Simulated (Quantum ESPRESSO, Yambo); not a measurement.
# A GW chain in Yambo: ZrS2 (1T monolayer), part 2 of 2

How does a plane-wave GW calculation on ZrS2 (1T monolayer) run from the first input to the gap?

Quantum ESPRESSO 7.5 and Yambo 5.3.0; PBE and many-body steps on it, plane waves. Known limits of the many-body steps: not at the basis limit; no spin-orbit coupling.

So far. Step 3 (Bands along the symmetry lines): The gap is 1.195 eV, −0.022 eV from the run before at this level. Step 4 (Empty states on the mesh, 6×6×1 mesh, 160 bands): On this mesh the gap is 1.195 eV.

## 5. Conversion and set-up

This step: Yambo 5.3.0; conversion and set-up on PBE, plane waves, norm-conserving pseudopotentials.

The states are converted to the many-body program's format and the q mesh is built.

On the command line:

```console
$ (cd o/x.save; p2y > p2y.log; mv SAVE ../..); yambo > setup.log
```

The log of the run:

```text
 Yambo, version 5.3.0

 [02] CORE Variables Setup
 =========================

  [02.01] Unit cells
  ==================

  Cell kind             :  HCP
  Atoms in the cell     :  Zr  S
  number of Zr atoms    :  1
  number of S  atoms    :  2

  List of atomic masses
  Mass of Zr    :  91.22400
  Mass of S     :  32.06000

  List of atomic coordinates    : [cc]
  Zr1       :   0.00000   0.00000  15.11781  order 1
  S1       : -0.15927E-09   4.0212       17.855      order 2
  S2       :   3.48246   2.01060  12.38053  order 3

  Alat factors          :   6.96493   6.03180  30.23562 [a.u.]
  Direct lattice volume :   1270.23    [a.u.]
  Direct lattice vectors:  A[ 1 ]  A[ 2 ]  A[ 3 ]
   A[ 1 ]:   1.0000     -0.62659E-10   0.0000      [iru]
    6.9649     -0.37795E-09   0.0000      [cc]
   A[ 2 ]: -0.500000  1.000000  0.000000  [iru]
  -3.482463  6.031803  0.000000  [cc]
   A[ 3 ]:  0.000000  0.000000  1.000000  [iru]
    0.00000   0.00000  30.23562  [cc]

  Recip. lattice volume :  0.195280 [a.u.]
  Recip. lattice vectors:  B[ 1 ]  B[ 2 ]  B[ 3 ]
   B[ 1 ]:  1.000000  0.500000  0.000000  [iku]
   0.902118  0.520838 -0.000000  [cc]
   B[ 2 ]:  0.62659E-10   1.0000       0.0000      [iku]
   0.56526E-10   1.0417      -0.0000      [cc]
   B[ 3 ]:  0.000000  0.000000  1.000000  [iku]
  -0.000000 -0.000000  0.207807  [cc]

  [02.02] Symmetries
  ==================

  Inversion symmetry    : yes
  Spatial inversion     : yes
  Inversion index       :   7
  K-space Time-reversal : no
  Magnetic symmetries   : no
  Group table correct   : yes
  Symmetries units      :  [cc]

   [S  1]:   1.0000      0.61381E-26   0.0000      0.15567E-15   1.0000       0.0000       0.0000       0.0000       1.0000
   [S  2]:   1.0000     -0.10853E-09   0.0000     -0.93988E-10  -1.0000       0.0000       0.0000       0.0000      -1.0000
   [S  3]: -0.500000  0.866025  0.000000 -0.866025 -0.500000  0.000000  0.000000  0.000000  1.000000
[...]
[S 11]:  0.500000  0.866025  0.000000  0.866025 -0.500000  0.000000  0.000000  0.000000  1.000000
   [S 12]:  0.500000 -0.866025  0.000000 -0.866025 -0.500000  0.000000  0.000000  0.000000  1.000000

  [02.03] Reciprocal space
  ========================

  nG shells         :   3622
  nG charge         :   75723
  nG WFs            :  11819
  nC WFs            :   9571
  G-vecs. in first 80 shells:  [ Number ]
     1    3    5    7    9   11   17   29   41
    53   55   67   69   81   93   95  107  113
   125  137  139  151  163  175  177  189  195
[...]
787   799   801   825   837   849   861   873
  ...
  Shell energy in first 80 shells:  [ mHa ]
[...]
4232.02      4240.26      4329.37      4337.61      4575.12      4736.88      4774.57      4782.81      4855.82
    4858.19      4882.90      4904.49      4969.27      5077.23      5179.70      5228.37      5276.67      5279.42
[...]
K/Q-points units:
  rlu = crystal or reduced units; cc = cartesian coordinates; iku = interal k-units

  K [1]          [rlu]:  0.000000  0.000000  0.000000
         WF components:   9571
  K [2]          [rlu]: -0.10008E-26  0.16667       0.0000
         WF components:   9527
  K [3]          [rlu]: -0.84639E-26  0.33333       0.0000
         WF components:   9476
  K [4]          [rlu]:  0.45100E-26 -0.50000       0.0000
         WF components:   9422
  K [5]          [rlu]:  0.166667  0.166667  0.000000
         WF components:   9491
  K [6]          [rlu]:  0.166667  0.333333  0.000000
         WF components:   9454
  K [7]          [rlu]:  0.333333  0.333333  0.000000
         WF components:   9498

  [02.05] Energies & Occupations
  ==============================

  [X] === General ===
  [X] Electronic Temperature                        :  0.000000  0.000000 [eV K]
  [X] Bosonic    Temperature                        :  0.000000  0.000000 [eV K]
  [X] Finite Temperature mode                       : no
  [X] El. density                                   :  0.12750E+24 [cm-3]
  [X] Fermi Level                                   : -1.601919 [eV]

  [X] === Gaps and Widths ===
  [X] Conduction Band Min                           :  1.195352 [eV]
  [X] Valence Band Max                              :  0.000000 [eV]
  [X] Filled Bands                                  :  12
  [X] Empty Bands                                   :   13  160
  [X] Direct Gap                                    :  1.687925 [eV]
  [X] Direct Gap localized at k                     :  1
  [X] Indirect Gap                                  :  1.195352 [eV]
  [X] Indirect Gap between kpts                     :   1   4
  [X] Last valence band width                       :  1.513109 [eV]
  [X] 1st conduction band width                     :  1.188339 [eV]

  E @ K [1]:  [eV]
  -48.90577 -26.95860 -26.81277 -26.81277 -12.34445 -11.20320  -3.64999  -2.60011
[...]
occ @ K [1]
[...]
E @ K [2]:  [eV]
[...]
occ @ K [2]
[...]
E @ K [3]:  [eV]
[...]
occ @ K [3]
[...]
E @ K [4]:  [eV]
[...]
occ @ K [4]
[...]
E @ K [5]:  [eV]
[...]
occ @ K [5]
[...]
E @ K [6]:  [eV]
[...]
occ @ K [6]
[...]
E @ K [7]:  [eV]
[...]
occ @ K [7]
[...]
2.000000  2.000000  2.000000  2.000000  0.000000  0.000000  0.000000  0.000000
   0.000000  0.000000  0.000000  0.000000  0.000000  0.000000  0.000000  0.000000

 [03] Transferred momenta grid and indexing
 ==========================================

 IBZ Q-points                                      :   7
 BZ  Q-points                                      :   36

 K/Q-points units:
 rlu = crystal or reduced units; cc = cartesian coordinates; iku = interal k-units

 Q [1]          [rlu]:  0.000000  0.000000  0.000000
 Q [2]          [rlu]:  0.29960E-16  0.16667       0.0000
 Q [3]          [rlu]:  0.59919E-16  0.33333       0.0000
 Q [4]          [rlu]: -0.89879E-16 -0.50000       0.0000
 Q [5]          [rlu]:  0.166667  0.166667  0.000000
 Q [6]          [rlu]:  0.166667  0.333333  0.000000
 Q [7]          [rlu]:  0.333333  0.333333  0.000000

  [03.01] X indexes
  =================

   [03.01.01] Sigma indexes
   ========================

 [06] Game Over & Game summary
```

## 6. Screening and self-energy, 6×6×1 mesh, 160 bands, screening to 142.9 eV

G0W0 replaces the xc potential by the self-energy, built once from these orbitals. Only a window of levels is corrected, while the sums run over the empty bands that the input names.

This step: G0W0 on PBE, plane waves, norm-conserving pseudopotentials.

Contents of gw1.in:

```
HF_and_locXC
gw0
dyson
ppa
em1d
rim_cut
rim_w
RandQpts= 3000000
RandGvec= 100 RL
CUTGeo= "slab z"
RandGvecW= 9 RL
EXXRLvcs= 58 Ry
VXCRLvcs= 232 Ry
Chimod= "HARTREE"
% BndsRnXp
 1 | 160 |
%
NGsBlkXp= 10.5 Ry
% LongDrXp
 1 | 1 | 0 |
%
% GbndRnge
 1 | 160 |
%
DysSolver= "n"
ExtendOut
PPAPntXp= 27.21138 eV
% QPkrange
 1 | 1 | 11 | 14 |
 4 | 4 | 11 | 14 |
%
```

On the command line:

```console
$ OMP_NUM_THREADS=1 mpirun -n 8 yambo -F gw1.in -J gw1 -C gw1 > gw1.log
```

The log of the run:

```text
 Yambo, version 5.3.0

 [02] CORE Variables Setup
 =========================

  [... cell, symmetries and grids as in the set-up ...]

  [02.05] Energies & Occupations
  ==============================

  [X] === General ===
  [X] Electronic Temperature                        :  0.000000  0.000000 [eV K]
  [X] Bosonic    Temperature                        :  0.000000  0.000000 [eV K]
  [X] Finite Temperature mode                       : no
  [X] El. density                                   :  0.12750E+24 [cm-3]
  [X] Fermi Level                                   : -1.601919 [eV]

  [X] === Gaps and Widths ===
  [X] Conduction Band Min                           :  1.195352 [eV]
  [X] Valence Band Max                              :  0.000000 [eV]
  [X] Filled Bands                                  :  12
  [X] Empty Bands                                   :   13  160
  [X] Direct Gap                                    :  1.687925 [eV]
  [X] Direct Gap localized at k                     :  1
  [X] Indirect Gap                                  :  1.195352 [eV]
  [X] Indirect Gap between kpts                     :   1   4
  [X] Last valence band width                       :  1.513109 [eV]
  [X] 1st conduction band width                     :  1.188339 [eV]

 [03] Transferred momenta grid and indexing
 ==========================================

 IBZ Q-points                                      :   7
 BZ  Q-points                                      :   36

 K/Q-points units:
 rlu = crystal or reduced units; cc = cartesian coordinates; iku = interal k-units

 Q [1]          [rlu]:  0.000000  0.000000  0.000000
 Q [2]          [rlu]:  0.29960E-16  0.16667       0.0000
 Q [3]          [rlu]:  0.59919E-16  0.33333       0.0000
 Q [4]          [rlu]: -0.89879E-16 -0.50000       0.0000
 Q [5]          [rlu]:  0.166667  0.166667  0.000000
 Q [6]          [rlu]:  0.166667  0.333333  0.000000
 Q [7]          [rlu]:  0.333333  0.333333  0.000000

 [04] Coloumb potential Random Integration (RIM)
 ===============================================

 Performing RIM of v_slab

  [04.01] RIM initialization
  ==========================

  * Diagonal components only detected *

  8 x (sBL volume)        :  0.043395 [a.u.]
  sBZ random points       :  3000000
  Points outside the sBZ  :  24000829
  RL volume               :  0.195280 [a.u.]
  Integrated volume       :  0.195273 [a.u.]

  [04.02] RIM integrals
  =====================

  Gamma point sphere radius             :  0.040765 [a.u.]
  Points outside the sphere             :  2398884
  [Int_sBZ(q=0) 1/q^2]*(Vol_sBZ)^(-1/3) =:  7.554583
                                 should be <:  7.795600

  Summary of Coulomb integrals for non-metallic bands |Q|[au] RIM/Bare

  Q [1] 0.100000E-4 0.969083 * Q [2] 0.173613 1.030105
  Q [5] 0.300706 1.033098 * Q [3] 0.347225 1.028625
  Q [6] 0.459336 1.018968 * Q [4] 0.520838 1.015230
  Q [7] 0.601412 1.011521
  Non-periodic chartesian directions : none
  Optical renormalization            :  30.23562 [au]
  Polarizability dimension           : length

 [05] Coloumb potential CutOffslab
 =================================

 Cut directionsZ
 Slab Cutoff:Z
 Symmetry test passed : yes

 [06] Dipoles
 ============

  [06.01] Setup: observables and procedures
  =========================================

  [WARNING] [x,Vnl] slows the Dipoles computation. To neglect it rename the ns.kb_pp file

 [07] Dynamic Dielectric Matrix (PPA)
 ====================================

 [SLK-Inversion]  Pools        :  2
 [SLK-Inversion]  BLACS grid   :  2  2

 [WR./gw1//ndb.pp]---------------------------------------------------------------
  Brillouin Zone Q/K grids (IBZ/BZ)                :    7   36    7   36
  RL vectors                                       :  11833 [WF]
  Coulomb cutoff potential                         : slab z
  Electronic Temperature                           :  0.000000 [K]
  Bosonic    Temperature                           :  0.000000 [K]
  PPA    diel. fun.  energies                      : Perdew, Burke & Ernzerhof(X)+Perdew, Burke & Ernzerhof(C)
  wavefunctions                                    : Perdew, Burke & Ernzerhof(X)+Perdew, Burke & Ernzerhof(C)
  Global Gauge                                     : length
  X matrix size                                    :   715
  X band range                                     :    1  160
  X e/h energy range                               : -1.000000 -1.000000 [eV]
  X Time ordering                                  : R
  X Hxc Kernel                                     : HARTREE
  X Drude frequency                                :  0.000000  0.000000
  X poles                                          :  100.0000 [o/o]
  RL vectors in the sum                            :  11833
  [r,Vnl] included                                 : yes
  Field direction                                  :  0.707107E-5  0.707107E-5   0.00000
  BZ energy Double Grid                            : no
  BZ energy DbGd points                            : 0
  BZ Q point size factor                           : -1.000000
  X Optical Averaged directions                    : none

 [08] Local Exchange-Correlation + Non-Local Fock
 ================================================

 [VXC] Plane waves :   75723
 [EXS] Plane waves :   9583

 QP @ state[ 1 ] K range:  1  1
 QP @ state[ 1 ] b range:  11  14
 QP @ state[ 2 ] K range:   4   4
 QP @ state[ 2 ] b range:  11  14

 [xc] Functional : Perdew, Burke & Ernzerhof(X)+Perdew, Burke & Ernzerhof(C)
 [xc] LIBXC used to calculate xc functional
  PP Number of Atomic Species                      :  2
  NLCC RL compoments                               :   75723
  PP Number of Atomic Species                      :  2
  NLCC RL compoments                               :   75723

 [xc] E_xc :  -10.43690 [Ha]
      E_xc :  -20.87379 [Ry]

  Local XC kind (lXC) : Perdew, Burke & Ernzerhof(X)+Perdew, Burke & Ernzerhof(C)
  Non-Local XC kind (nlXC) : Hartree-Fock

  Corrections @ K [1] :  [eV]
 <11|nlXC|11> = -15.89580 -0.81353E-18 <11|lXC|11> = -13.53777 -0.18882E-15
 <12|nlXC|12> = -15.89580 -0.13896E-16 <12|lXC|12> = -13.53777  0.56645E-15
 <13|nlXC|13> = -8.594983  0.11455E-17 <13|lXC|13> = -13.98420 -0.47204E-16
 <14|nlXC|14> = -8.594978  0.22035E-17 <14|lXC|14> = -13.98419  0.18882E-15

  Corrections @ K [4] :  [eV]
 <11|nlXC|11> = -15.70528 -0.36680E-19 <11|lXC|11> = -12.61257 -0.94408E-16
 <12|nlXC|12> = -16.08817 -0.49670E-17 <12|lXC|12> = -13.17480  0.14161E-15
 <13|nlXC|13> = -8.417990  0.13780E-17 <13|lXC|13> = -12.97713  0.11801E-15
 <14|nlXC|14> = -8.697446  0.83956E-18 <14|lXC|14> = -15.31656  0.18882E-15

 [09] Dyson equation: Newton solver
 ==================================

  [09.01] RIM-W interpolation
  ===========================

  [WARNING] RIM-W works only for 2D semiconductors with slab cutoff
  Found compatible q grid: 2D
  q_min[ 1 ]:  0.16667      0.12822E-11   0.0000     [rlu]
   0.166667  0.083333  0.000000 [iku]
  q_min[ 2 ]:  0.29960E-16  0.16667       0.0000     [rlu]
   0.10443E-10  0.16667       0.0000     [iku]
  G-vectors :   9
  G-vectors loaded:   63
  Number of interpolated frequencies:  2

  Evaluating coefficients q = 0
  Evaluating coefficients q = 0

  [09.02] RIM-W integrals
  =======================

  8 x (sBL volume)        :  0.043395 [a.u.]
  sBZ random points       :  3000000
  Points outside the sBZ  :  24000829
  RL volume               :  0.195280 [a.u.]
  Integrated volume       :  0.195273 [a.u.]

  [09.03] RIM integrals
  =====================

  Comparison between head Wc = W - v averages: < Wc > [au] RIM-W/RIM

   < -Wc [Q = 1] > 0.331268E-1 0.419104E-4 * < -Wc [Q = 2] > 0.004784 0.004601
   < -Wc [Q = 3] > 0.863632E-3 0.846510E-3 * < -Wc [Q = 4] > 0.296201E-3 0.293190E-3
   < -Wc [Q = 5] > 0.001255 0.001225 * < -Wc [Q = 6] > 0.415542E-3 0.410729E-3
   < -Wc [Q = 7] > 0.200209E-3 0.198800E-3

  Comparison between head Wc = W - v averages: < Wc > [au] RIM-W/RIM

   < -Wc [G = 1,G`=0] > 0.331268E-1 0.419104E-4 * < -Wc [G = 2,G`=0] >-0.002141 0.000000
   < -Wc [G = 3,G`=0] >-0.002141 0.000000 * < -Wc [G = 4,G`=0] > 0.496443E-4  0.00000
   < -Wc [G = 5,G`=0] > 0.496631E-4  0.00000 * < -Wc [G = 6,G`=0] > 0.116438E-3  0.00000
   < -Wc [G = 7,G`=0] > 0.116405E-3  0.00000 * < -Wc [G = 8,G`=0] >-0.329482E-4  0.00000
   < -Wc [G = 9,G`=0] >-0.329426E-4  0.00000

 [10] G0W0 (W PPA)
 =================

 [  GW  ] Bands range     :    1  160
 [GW/PPA] G damping       :  0.100000 [eV]

 QP @ state[ 1 ] K range:  1  1
 QP @ state[ 1 ] b range:  11  14
 QP @ state[ 2 ] K range:   4   4
 QP @ state[ 2 ] b range:  11  14

  Sc/G bands                                       :    1  160
  Sc/G damping                                     :  0.100000 ev
  Sc bands terminator                              : no
  Sx RL components                                 :   9583

  QP @ state[ 1 ] K range                          :  1  1
  QP @ state[ 1 ] b range                          :  11  14
  QP @ state[ 2 ] K range                          :   4   4
  QP @ state[ 2 ] b range                          :  11  14
  GF energies kind                                 : Perdew, Burke & Ernzerhof(X)+Perdew, Burke & Ernzerhof(C)
  GF WF`s kind                                     : Perdew, Burke & Ernzerhof(X)+Perdew, Burke & Ernzerhof(C)
  Xs energies kind                                 : Perdew, Burke & Ernzerhof(X)+Perdew, Burke & Ernzerhof(C)
  Xs WF`s kind                                     : Perdew, Burke & Ernzerhof(X)+Perdew, Burke & Ernzerhof(C)

 [14] Game Over & Game summary
```

Numbers from this step:

| Item | Value |
| --- | --- |
| G0W0 gap on the points computed | 2.685 eV |
| starting gap on the mesh | 1.195 eV |
| k of the valence top | 0, 0, 0 |
| k of the conduction bottom | 0, -0.5, 0 |
| least direct G0W0 gap on the computed points | 3.370 eV |
| Z at the valence top | 0.7443 |
| Z at the conduction bottom | 0.7560 |

The gap on the mesh goes from 1.20 eV to 2.68 eV, a correction of +1.49 eV. The start differs from the 1.22 eV found before because the two sample other k points.

Limits: finite bands, cutoff and mesh; no spin-orbit coupling. v1 is the top filled band, c1 the lowest empty one. Levels before and after the correction, in eV, zero at the valence-band top of each column:

```csv
,conduction bottom,valence top
Kohn-Sham,1.20,0.00
G0W0,2.68,0.00
```

|  | level | energy (eV) |
| --- | --- | --- |
| Kohn-Sham | Γ v2-v1 | 0.000 |
| Kohn-Sham | Γ c1-c2 | 1.688 |
| Kohn-Sham | (0 -0.5 0) v2 | -1.110 |
| Kohn-Sham | (0 -0.5 0) v1 | -0.926 |
| Kohn-Sham | (0 -0.5 0) c1 | 1.195 |
| Kohn-Sham | (0 -0.5 0) c2 | 3.358 |
| G0W0 | Γ v2-v1 | 0.000 |
| G0W0 | Γ c1-c2 | 3.370 |
| G0W0 | (0 -0.5 0) v2 | -1.249 |
| G0W0 | (0 -0.5 0) v1 | -1.016 |
| G0W0 | (0 -0.5 0) c1 | 2.685 |
| G0W0 | (0 -0.5 0) c2 | 5.266 |

## 7. Where the time went

Times are wall times on the hardware named with each run, good to a factor of about two.

```
                          step   time  memory (GiB)
                  ground state  9.1 s          0.75
bands along the symmetry lines  5.8 s          0.67
      empty states on the mesh   20 s          0.94
```

## 8. What came out

- PBE gap: 1.20 eV, indirect
- G0W0 gap on the mesh: 2.68 eV
- GW settings: 6×6×1 mesh, 160 bands, screening to 142.9 eV, Godby-Needs plasmon pole
- known limits: not at the basis limit; no spin-orbit coupling

In words: G0W0 moves the gap on the mesh from 1.20 eV to 2.68 eV (+1.49 eV), with Z of 0.74 and 0.76 at the edges. Only 2 of the mesh's irreducible points were corrected, so a valley elsewhere could overtake. The dearest step here is «screening and self-energy». Bands and cutoff are finite, so the gap is not at the basis limit. The miss can reach some tenths of an eV and take either sign; the mesh is an error of its own. In the G0W0 run levels were corrected at 2 k points alone, so a gap called «on the mesh» is the least over those, and an edge elsewhere would be missed. The many-body steps are scalar-relativistic: spin-orbit coupling is not in them.

[Paths, hosts, dates, memory and timing lines, banners, echoed tables and standing remarks are left out of the program output.]

[Logs are printed without paths, hosts, clocks, repeated set-up lines and the standing remarks that a program may print on its own settings, such as how far it seeks lower states.]

[Runs of the session that timed out or met a known fault of the program may be left out.]

[Hosts, paths, dates, database ids (printed as entryN), source tags and the programs' standing remarks are cut or masked in the printed files.]
